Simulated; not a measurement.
# Simulated STM of Mo2NO2 MXene, 2 layers, AB, part 2 of 4

Wanted: filled- and empty-state images of Mo2NO2 MXene, 2 layers, AB.

Plane-wave DFT, PBE-D3(BJ), built-in PAW (the session's first sound run).

So far. Step 2 (Relaxation): The lattice constant a goes from 2.953 to 3.142 Å.

## 3. Band densities for the images

This step: plane-wave DFT, PBE-D3(BJ), built-in PAW; Tersoff-Hamann images.

In the Tersoff-Hamann model the current follows the density of the states between the Fermi level and the bias, at the tip's place. That density is a faint tail, so the mesh is dense, empty bands are added and converged tightly, and narrow windows give the spectrum.

The cell differs from the one that the last finished run ended in (c 55.185 → 28.234 Å).

input.yaml

```yaml
crystal:
  lattice:
    - [3.1421506448, 0.0, 0.0]
    - [-1.5710753224, 2.7211822809, 0.0]
    - [0.0, 0.0, 28.2337950918]
  atoms:
    - { symbol: O, position: [0.3333333333, 0.6666666667, 0.30105765] }
    - { symbol: Mo, position: [0.6666666667, 0.3333333333, 0.3378769999] }
    - { symbol: "N", position: [0.0, 0.0, 0.3748161036] }
    - { symbol: Mo, position: [0.3333333333, 0.6666666667, 0.4117768087] }
    - { symbol: O, position: [0.6666666667, 0.3333333333, 0.4484145733] }
    - { symbol: O, position: [0.6666666667, 0.3333333333, 0.5515854267] }
    - { symbol: Mo, position: [0.0, 0.0, 0.5882231913] }
    - { symbol: "N", position: [0.3333333333, 0.6666666667, 0.6251838964] }
    - { symbol: Mo, position: [0.6666666667, 0.3333333333, 0.6621230001] }
    - { symbol: O, position: [0.0, 0.0, 0.69894235] }
kpoints:
  mp_grid: { grid: [24, 24, 1] }
hamiltonian:
  xc: pbe
  dispersion: d3bj
scf:
  occupations: { method: fermi_dirac, width: 0.05 }
  convergence: { dr2_threshold: 1.0e-09 }
  n_extra_bands: 18
efield:
  axis: 3
  dipole_correction: true
  ramp_position: 0.97
  ramp_width: 0.06
output:
  band_densities:
    - { e_range: [-1.2, 0] }
    - { e_range: [-2.0, 0] }
    - { e_range: [-2.8, 0] }
    - { e_range: [0, 1.2] }
    - { e_range: [0, 2.0] }
    - { e_range: [0, 2.8] }
    - { e_range: [-3.0, -2.8] }
    - { e_range: [-2.8, -2.6] }
    - { e_range: [-2.6, -2.4] }
    - { e_range: [-2.4, -2.2] }
    - { e_range: [-2.2, -2.0] }
    - { e_range: [-2.0, -1.8] }
    - { e_range: [-1.8, -1.6] }
    - { e_range: [-1.6, -1.4] }
    - { e_range: [-1.4, -1.2] }
    - { e_range: [-1.2, -1.0] }
    - { e_range: [-1.0, -0.8] }
    - { e_range: [-0.8, -0.6] }
    - { e_range: [-0.6, -0.4] }
    - { e_range: [-0.4, -0.2] }
    - { e_range: [-0.2, 0.0] }
    - { e_range: [0.0, 0.2] }
    - { e_range: [0.2, 0.4] }
    - { e_range: [0.4, 0.6] }
    - { e_range: [0.6, 0.8] }
    - { e_range: [0.8, 1.0] }
    - { e_range: [1.0, 1.2] }
    - { e_range: [1.2, 1.4] }
    - { e_range: [1.4, 1.6] }
    - { e_range: [1.6, 1.8] }
    - { e_range: [1.8, 2.0] }
    - { e_range: [2.0, 2.2] }
    - { e_range: [2.2, 2.4] }
    - { e_range: [2.4, 2.6] }
    - { e_range: [2.6, 2.8] }
    - { e_range: [2.8, 3.0] }
  band_residual_tolerance: 0.0001
  dos: { projected: true, e_range: [-5, 4] }
  write_potential: true
  write_density: true
  volumetric_format: npy
```

On the command line:

```bash
$ dft run input.yaml --threads 4 --pin off --max-ram 6144MiB --backend cpu --events-out ev --progress --plain --runs-dir out
```

Numbers of over 12 decimals in the logs are rounded to 6 here.

Log:

```text
[...]
Crystal: 10 atoms, lattice volume = 241.409 Å³
Basis set: ecut = 420 eV, 4679 PW (Γ)
Bands: 63, of which v1, the nominal top of the filled ones, is band 45 counted from 1 (44 counted from 0)
Symmetry: 6 space group operations
k-points: 61 of 576 (time reversal used)
[...]
SCF iter   1: F=—  HF=-22864.972728 eV  |F-HF|=—  |Δ(HF+E_count)|=         —  Δρ=8.54e-3  dr2=1.45e-1  ethr=1.77e-3  p=0.000 e·Å  D=3.55e-14 V/Å  ΔV_dip=-0.00 eV  dr2_dipole=1.64e-7  V_vac-E_F(+/−)=6.12/6.12 eV  ⟨swp⟩=8.7  Hψ=19553  notcnv=0  defer=273
efield: sawtooth ramp at fractional position 0.9700 (set: `efield.ramp_position`, or a place that a band, a saddle search or an elastic batch's reference lends), width 0.0600; the density the first Hamiltonian is built on has a dipole p = 0.000 e·Å; the dipole correction subtracts the counter field D = 3.55e-14 V/Å, which shifts the + side's vacuum level by -0.00 eV against the − side's; the planar-averaged density in the ramp window peaks in size at 2.0e-5 e/Å³
[...]
SCF iter   2: F=—  HF=-22864.961309 eV  |F-HF|=—  |Δ(HF+E_count)|=   1.14e-2  Δρ=4.33e-3  dr2=4.74e-2  ethr=1.61e-4  p=0.000 e·Å  D=1.03e-5 V/Å  ΔV_dip=-0.00 eV  dr2_dipole=1.64e-7  V_vac-E_F(+/−)=6.00/6.00 eV  ⟨swp⟩=3.4  Hψ=8915  notcnv=0  defer=529
[...]
SCF iter   9: F=-22864.952437 eV  HF=-22864.952437 eV  |F-HF|=3.64e-12  |Δ(HF+E_count)|=   5.09e-9  Δρ=1.91e-7  dr2=8.86e-11  ethr=1.11e-12  p=-0.000 e·Å  D=-5.28e-9 V/Å  ΔV_dip=0.00 eV  dr2_dipole=8.05e-15  V_vac-E_F(+/−)=6.11/6.11 eV  ⟨swp⟩=5.0  Hψ=8661  notcnv=0
SCF 1 converged in 9 iterations: F = -22864.952437 eV  dr2 = 8.86e-11
[...]
SCF converged after 9 iterations
Free energy (F): -22864.952437 eV
[...]
Internal energy: -22864.905600 eV  (E = F + TS)
E sigma→0 (E₀):  -22864.929019 eV
Entropy (-TS):   -0.046837 eV (-4.684 meV/atom)
Fermi energy:    3.630484 eV
Dipole field:    D = 0.000000 V/Å  (p = 0.000000 e·Å, saw-weighted, corrected)
Work function:   Φ+ = 6.1065 eV   Φ− = 6.1065 eV
Levels:          The Fermi level and band energies are counted from a zero that moves with the ramp; work functions are not
[...]
--- Band table (eV; the first three rows and the last of 61) ---
  k-point 0: bands = [... 41 lower, 1.1345, 1.1349, 1.1349, 3.2828, 3.3277, 4.3584, 4.3584, 4.3606, ... 14 higher]
  k-point 1: bands = [... 41 lower, 1.3295, 1.3367, 1.3456, 3.2240, 3.2641, 4.3715, 4.3741, 4.4282, ... 14 higher]
  k-point 2: bands = [... 41 lower, 1.6212, 1.6595, 1.6696, 3.1201, 3.1531, 4.4172, 4.4204, 4.5759, ... 14 higher]
  k-point 60: bands = [... 41 lower, 2.7800, 2.7800, 2.8587, 2.9246, 2.9246, 5.1440, 5.1755, 5.1755, ... 14 higher]
--- Band densities, each state counted as filled ---
  window                                       electrons  max residual (eV)  cut levels
  e_range: [-1.2, 0]                            5.694444             4.3e-6           0
  e_range: [-2, 0]                              9.798611             4.3e-6           0
  e_range: [-2.8, 0]                           10.253472             4.3e-6           0
  e_range: [0, 1.2]                             3.597222             4.3e-5           0
  e_range: [0, 2]                              13.611111             4.3e-5           0
  e_range: [0, 2.8]                            17.138889             4.3e-5           0
  e_range: [-3, -2.8]                           0.416667             2.8e-6           0
  e_range: [-2.8, -2.6]                         0.232639             8.7e-7           0
  e_range: [-2.6, -2.4]                         0.013889             1.4e-6           0
  e_range: [-2.4, -2.2]                         0.083333             1.5e-6           0
  e_range: [-2.2, -2]                           0.125000             1.4e-6           0
  e_range: [-2, -1.8]                           1.552083             3.8e-6           0
  e_range: [-1.8, -1.6]                         1.343750             3.6e-6           0
  e_range: [-1.6, -1.4]                         0.666667             3.3e-6           0
  e_range: [-1.4, -1.2]                         0.541667             3.3e-6           0
  e_range: [-1.2, -1]                           0.500000             3.1e-6           0
  e_range: [-1, -0.8]                           0.541667             3.9e-6           0
  e_range: [-0.8, -0.6]                         1.125000             3.9e-6           0
  e_range: [-0.6, -0.4]                         1.270833             3.9e-6           0
  e_range: [-0.4, -0.2]                         1.090278             3.8e-6           0
  e_range: [-0.2, 0]                            1.166667             4.3e-6           0
  e_range: [0, 0.2]                             1.562500             4.3e-5           0
  e_range: [0.2, 0.4]                           0.416667             4.2e-5           0
  e_range: [0.4, 0.6]                           0.000000                  -           0
  e_range: [0.6, 0.8]                           0.159722             3.0e-5           0
  e_range: [0.8, 1]                             0.354167             3.6e-5           0
  e_range: [1, 1.2]                             1.104167             3.5e-5           0
  e_range: [1.2, 1.4]                           3.416667             3.7e-5           0
  e_range: [1.4, 1.6]                           2.690972             2.5e-5           0
  e_range: [1.6, 1.8]                           3.260417             2.7e-5           0
  e_range: [1.8, 2]                             0.645833             2.7e-5           0
  e_range: [2, 2.2]                             0.368056             2.6e-5           0
  e_range: [2.2, 2.4]                           0.145833             3.3e-5           0
  e_range: [2.4, 2.6]                           2.222222             3.2e-5           0
  e_range: [2.6, 2.8]                           0.791667             3.2e-5           0
  e_range: [2.8, 3]                             0.645833             3.8e-5           0
```

Run time: 45 s. Hardware: 4 threads of Arm Neoverse V1, shared host; peak memory 1.3 GiB.

The column dr2 measures how far the density is from self-consistency, as an energy; F and HF (Harris–Foulkes) agree once it is small.

Numbers from this step:

```yaml
energy_at_zero_smearing: -22864.9290 eV
work_function_upper_face: 6.107 eV
dipole_along_the_normal: 1.40e-7 e·Å
decay_constant_at_minus_1p2_v: 1.479 Å⁻¹
decay_constant_at_minus_2_v: 1.518 Å⁻¹
decay_constant_at_minus_2p8_v: 1.517 Å⁻¹
decay_constant_at_plus_1p2_v: 1.350 Å⁻¹
decay_constant_at_plus_2_v: 1.265 Å⁻¹
decay_constant_at_plus_2p8_v: 1.083 Å⁻¹
```

Tip height over the top atom over a1 and a2. Constant current at the density 1.176e-08 e/Å^3, sample bias +1.2 V.

Ten even steps from '0' (4.973 Å) to '9' (5.028 Å):
```
999876544322223445678999
998765443222223445678999
887654332111123345678899
876543221111122345678888
765432210000122345677887
654322100000122345667776
544321000000123445666666
443210000000123445666665
432110000001123445566554
322110000011223445555544
322110000112233445555443
322111111122334445554443
322222222223344445544443
333322233333444455544443
444333344444444555544444
444444444444445555544444
555555555555555555555555
666666666555555555555566
777777666655544445556666
888887766655444445566677
899888766554444445566788
999988766544444445667889
999987665443333445667899
999887654433333445678899
```
Columns: a1 from 0 to 0.958; rows upwards: a2 from 0 to 0.958.

Tip height over the top atom over a1 and a2. Constant current at the density 6.138e-05 e/Å^3, sample bias +2.8 V.

Ten even steps from '0' (2.980 Å) to '9' (3.039 Å):
```
998876432110011234678899
988765432100012345678899
887654321100112345678888
776543211000112345677888
665432110000112345667777
544321100000112344566666
433211000000112334455554
322110000000112233444443
211100000000111223333332
110000000000011122222221
100000000000011111111111
000111111100001111111110
111111111111000000000000
112222222111100000000011
223333332211100000000111
334444433221100000001122
445555443321100000011233
566666544321100000112344
677776654321100001123456
788877654321100011234567
888887654321100112345678
999887654321101123456788
999887643211001123467889
999876543211011234567899
```
Columns: a1 from 0 to 0.958; rows upwards: a2 from 0 to 0.958.

Tip height over the top atom over a1 and a2. Constant current at the density 1.197e-05 e/Å^3, sample bias +2 V.

Ten even steps from '_' (2.86 Å) to '@' (3.12 Å):
```
@@@@@@%%%%##**++==----::::----==++**##%%%%@@@@@@
@@@@%%%%##**++==--::::::::::--==++**##%%%%@@@@@@
@@%%%%##**++==--::::....::::--==++**##%%%%@@@@@@
%%%%##**++==--::..........::--==++**##%%%%%%%%%%
####**++==--::....____....::--==++**####%%%%%%%%
****++==--::....______....::--==++****##########
**++==--::....________....::--==++******####****
++==--::....__________....::--==++++**********++
==--::::..____________..::::--====++++++++++++==
----::....__________....::----====++++++++++====
--::::................::::----======++++======--
--::::::..........::::::------==============----
----::::::::::::::::--------================----
--------------------------==================----
================================================
++++++++++++++++++==============================
****************++++++====================++++++
**##########******++++++==============++++++****
##%%%%%%%%####****++++++============++++++****##
%%%%%%%%%%%%####**++++==============++++**####%%
@@@@@@@@%%%%####**++++============++++**####%%%%
@@@@@@@@%%%%##****++====------====++****##%%%%@@
@@@@@@@@%%%%##**++====--------====++**##%%%%@@@@
@@@@@@@@%%##****++==----------==++****##%%@@@@@@
```
Columns: a1 from 0 to 0.958; rows upwards: a2 from 0 to 0.958.

Tip height over the top atom over a1 and a2. Constant current at the density 1.395e-05 e/Å^3, sample bias -2 V.

Values in Å, 12 rows by 16 columns, each cell a mean:
```
3.14 3.13 3.10 3.07 3.02 2.98 2.94 2.92 2.93 2.95 3.00 3.04 3.08 3.11 3.14 3.15
3.12 3.10 3.06 3.03 2.98 2.95 2.92 2.92 2.94 2.97 3.02 3.05 3.09 3.11 3.12 3.13
3.07 3.05 3.01 2.98 2.94 2.92 2.91 2.92 2.95 2.98 3.01 3.04 3.07 3.08 3.09 3.08
3.01 2.99 2.96 2.93 2.91 2.90 2.91 2.92 2.94 2.96 2.99 3.01 3.03 3.04 3.04 3.03
2.95 2.94 2.92 2.91 2.91 2.91 2.91 2.92 2.93 2.94 2.96 2.97 2.97 2.97 2.97 2.96
2.92 2.92 2.93 2.93 2.93 2.93 2.92 2.92 2.91 2.91 2.91 2.91 2.91 2.91 2.91 2.91
2.93 2.95 2.97 2.97 2.97 2.96 2.94 2.92 2.90 2.88 2.86 2.86 2.86 2.87 2.89 2.91
2.99 3.01 3.02 3.02 3.01 2.99 2.96 2.93 2.89 2.86 2.84 2.84 2.85 2.88 2.92 2.95
3.05 3.06 3.07 3.07 3.05 3.02 2.98 2.93 2.89 2.85 2.84 2.85 2.89 2.93 2.98 3.02
3.10 3.11 3.11 3.10 3.07 3.03 2.98 2.94 2.89 2.87 2.87 2.90 2.95 3.00 3.05 3.08
3.14 3.14 3.13 3.11 3.07 3.03 2.97 2.93 2.90 2.89 2.92 2.96 3.01 3.05 3.10 3.12
3.15 3.15 3.13 3.10 3.05 3.01 2.96 2.93 2.91 2.92 2.96 3.01 3.06 3.09 3.13 3.14
```
Columns: a1 from 0 to 0.958; rows upwards: a2 from 0 to 0.958.

Density over a1 and a2. Constant height 5 Å over the top atom, sample bias -1.2 V.

Values in units of 1e-8 e/Å³, 12 rows by 16 columns, each cell a mean:
```
2.3 2.3 2.2 2.2 2.1 2.0 2.0 1.9 1.9 2.0 2.0 2.1 2.2 2.2 2.3 2.3
2.2 2.2 2.1 2.1 2.0 2.0 1.9 1.9 2.0 2.0 2.1 2.1 2.2 2.2 2.3 2.3
2.1 2.1 2.0 2.0 2.0 1.9 1.9 1.9 2.0 2.0 2.1 2.1 2.2 2.2 2.2 2.2
2.0 2.0 2.0 1.9 1.9 1.9 1.9 1.9 2.0 2.0 2.0 2.1 2.1 2.1 2.1 2.1
2.0 2.0 1.9 1.9 1.9 1.9 1.9 1.9 1.9 2.0 2.0 2.0 2.0 2.0 2.0 2.0
1.9 1.9 1.9 1.9 1.9 1.9 1.9 1.9 1.9 1.9 1.9 1.9 2.0 2.0 1.9 1.9
2.0 2.0 2.0 2.0 2.0 2.0 2.0 2.0 1.9 1.9 1.9 1.9 1.9 1.9 1.9 1.9
2.0 2.0 2.1 2.1 2.0 2.0 2.0 2.0 1.9 1.9 1.9 1.9 1.9 1.9 2.0 2.0
2.1 2.1 2.1 2.1 2.1 2.1 2.0 2.0 1.9 1.9 1.9 1.9 1.9 2.0 2.0 2.1
2.2 2.2 2.2 2.2 2.1 2.1 2.0 2.0 1.9 1.9 1.9 1.9 2.0 2.0 2.1 2.2
2.3 2.3 2.3 2.2 2.2 2.1 2.0 2.0 1.9 1.9 2.0 2.0 2.1 2.1 2.2 2.3
2.3 2.3 2.3 2.2 2.1 2.1 2.0 2.0 1.9 2.0 2.0 2.1 2.1 2.2 2.3 2.3
```
Columns: a1 from 0 to 0.958; rows upwards: a2 from 0 to 0.958.

Table of local density of states 4 A over the top atom by energy, zero at the Fermi level; values in e/(Å³ eV):

| energy (eV) | mean over the cell | over O (atom 10) | over Mo (atom 9) | over N (atom 8) |
| --- | --- | --- | --- | --- |
| -2.90 | 3.9e-7 | 4.4e-7 | 3.6e-7 | 3.6e-7 |
| -2.70 | 2.5e-7 | 2.8e-7 | 2.4e-7 | 2.4e-7 |
| -2.30 | 1.4e-8 | 1.4e-8 | 1.3e-8 | 1.3e-8 |
| -2.10 | 5.5e-8 | 5.8e-8 | 5.4e-8 | 5.4e-8 |
| -1.70 | 3.8e-7 | 5.1e-7 | 2.7e-7 | 3.7e-7 |
| -1.50 | 1.8e-7 | 2.3e-7 | 1.3e-7 | 1.7e-7 |
| -1.10 | 2.7e-7 | 3.2e-7 | 2.4e-7 | 2.5e-7 |
| -0.90 | 3.0e-7 | 3.9e-7 | 2.4e-7 | 2.6e-7 |
| -0.50 | 4.1e-7 | 5.4e-7 | 3.4e-7 | 3.5e-7 |
| -0.30 | 2.4e-7 | 3.0e-7 | 2.1e-7 | 2.0e-7 |
| -0.10 | 2.5e-7 | 2.7e-7 | 2.6e-7 | 2.1e-7 |
| 0.30 | 1.3e-7 | 1.7e-7 | 1.2e-7 | 1.0e-7 |
| 0.50 | 0 | 0 | 0 | 0 |
| 0.90 | 6.3e-8 | 6.9e-8 | 5.9e-8 | 6.1e-8 |
| 1.10 | 2.6e-7 | 2.7e-7 | 2.7e-7 | 2.4e-7 |
| 1.50 | 7.1e-7 | 7.6e-7 | 7.2e-7 | 6.6e-7 |
| 1.70 | 2.2e-6 | 2.7e-6 | 1.9e-6 | 2.0e-6 |
| 2.10 | 1.8e-8 | 1.1e-8 | 3.1e-8 | 1.1e-8 |
| 2.30 | 3.6e-6 | 3.6e-6 | 3.7e-6 | 3.6e-6 |
| 2.70 | 8.3e-6 | 8.4e-6 | 8.2e-6 | 8.3e-6 |
| 2.90 | 4.8e-6 | 4.9e-6 | 4.7e-6 | 4.8e-6 |

States from -2.8 to 0 eV. Table of planar mean of the window's density by height over the top atom:

| height over the top atom (Å) | planar mean of the window's density (e/Å³) |
| --- | --- |
| 1.50 | 0.00167 |
| 1.75 | 7.5e-4 |
| 2.00 | 3.4e-4 |
| 2.25 | 1.6e-4 |
| 2.50 | 7.2e-5 |
| 2.75 | 3.3e-5 |
| 3.00 | 1.5e-5 |
| 3.25 | 7.1e-6 |
| 3.50 | 3.3e-6 |
| 3.75 | 1.5e-6 |
| 4.00 | 7.1e-7 |
| 4.25 | 3.4e-7 |
| 4.50 | 1.6e-7 |
| 4.75 | 7.5e-8 |
| 5.00 | 3.5e-8 |
| 5.25 | 1.7e-8 |
| 5.50 | 8.1e-9 |
| 5.75 | 3.9e-9 |
| 6.00 | 1.9e-9 |
| 6.25 | 9.0e-10 |
| 6.50 | 4.4e-10 |
| 6.75 | 2.1e-10 |
| 7.00 | 1.0e-10 |

Projected DOS per atom over height of the atomic layer and energy from the Fermi level. Layers: O Mo N Mo O O Mo N Mo O from below.

Values in states/eV, 22 rows by 10 columns, each cell a mean:
```
0.19 0.73 0.50 0.71 0.18 0.18 0.71 0.50 0.73 0.19
0.12 0.38 0.10 0.38 0.12 0.12 0.38 0.10 0.38 0.12
0.22 0.66 0.09 0.65 0.22 0.22 0.65 0.09 0.66 0.22
0.54 1.15 0.05 1.15 0.54 0.54 1.15 0.05 1.15 0.54
0.04 0.27 0.12 0.27 0.04 0.04 0.27 0.12 0.27 0.04
0.36 2.31 0.68 2.34 0.36 0.36 2.34 0.68 2.31 0.36
0.26 3.07 0.25 3.05 0.26 0.26 3.05 0.25 3.07 0.26
0.01 0.43 0.01 0.43 0.01 0.01 0.43 0.01 0.43 0.01
0.00 0.00 0.00 0.00 0.00 0.00 0.00 0.00 0.00 0.00
0.15 1.25 0.32 1.26 0.15 0.15 1.26 0.32 1.25 0.15
0.17 1.24 0.18 1.23 0.17 0.17 1.23 0.18 1.24 0.17
0.31 0.80 0.18 0.81 0.31 0.31 0.81 0.18 0.80 0.31
0.18 0.38 0.08 0.38 0.17 0.17 0.38 0.08 0.38 0.18
0.34 0.59 0.10 0.60 0.36 0.36 0.60 0.10 0.59 0.34
0.48 0.81 0.09 0.82 0.47 0.47 0.82 0.09 0.81 0.48
0.01 0.05 0.01 0.05 0.01 0.01 0.05 0.01 0.05 0.01
0.24 0.04 0.19 0.04 0.24 0.24 0.04 0.19 0.04 0.24
1.11 0.14 0.58 0.16 1.08 1.08 0.16 0.58 0.14 1.11
0.71 0.18 0.25 0.18 0.60 0.60 0.18 0.25 0.18 0.71
1.33 0.39 0.47 0.37 1.28 1.28 0.37 0.47 0.39 1.33
2.23 0.60 0.36 0.50 1.99 1.99 0.50 0.36 0.60 2.23
1.34 0.55 0.12 0.61 1.64 1.64 0.61 0.12 0.55 1.34
```
Columns: height of the atomic layer (Å) from 8.5 to 19.7 (not evenly spaced); rows upwards: energy from the Fermi level (eV) from -4.97 to 3.92.

Band density in the ca plane at fractional y = 0.667, with atoms of O and Mo and N within 0.2 Å of it.

Ten steps, logarithmic in the rise over the least value, from '0' (0.00 Å⁻³) to '9' (0.30 Å⁻³), each cell a mean:
```
00000000000000001246775444443222101123457876
00000000000000001246875444433222101123457877
00000000000000011234666556775321100112356655
00000000000000124555445678997531000001245567
00000000000000147998535799999852000000133468
00000000000000147999524799999852100000123468
00000000000000135665445678997642000001245567
00000000000000012234566556775321100112356655
```
Columns run along c (16.0 Å, from fractional 0.07 to 0.64 of the cell), rows up along a (3.1 Å). Atoms in or near the plane, at fractional coordinates: O at (0.30, 0.33), Mo at (0.41, 0.33), N at (0.63, 0.33).

Band density in the ca plane at fractional y = 0.667, with atoms of O and Mo and N within 0.2 Å of it.

Values in Å⁻³, 5 rows by 16 columns, each cell a mean:
```
0.00 0.00 0.00 0.00 0.00 0.00 0.00 0.02 0.16 0.05 0.04 0.02 0.01 0.01 0.03 0.09
0.00 0.00 0.00 0.00 0.00 0.00 0.00 0.02 0.09 0.07 0.11 0.05 0.01 0.00 0.02 0.07
0.00 0.00 0.00 0.00 0.00 0.00 0.03 0.28 0.08 0.11 0.35 0.22 0.01 0.00 0.00 0.03
0.00 0.00 0.00 0.00 0.00 0.00 0.04 0.47 0.11 0.13 0.40 0.29 0.02 0.00 0.00 0.02
0.00 0.00 0.00 0.00 0.00 0.00 0.01 0.05 0.06 0.09 0.19 0.08 0.01 0.00 0.01 0.06
```
Columns run along c (16.0 Å, from fractional 0.04 to 0.60 of the cell), rows up along a (3.1 Å). Atoms in or near the plane, at fractional coordinates: O at (0.30, 0.33), Mo at (0.41, 0.33).

(Part 2 of 4 ends here.)

[Logs are printed without paths, hosts, clocks, repeated set-up lines and the standing remarks that a program may print on its own settings, such as how far it seeks lower states.]

[Hosts, paths, dates, database ids (printed as entryN), source tags and the programs' standing remarks are cut or masked in the printed files.]
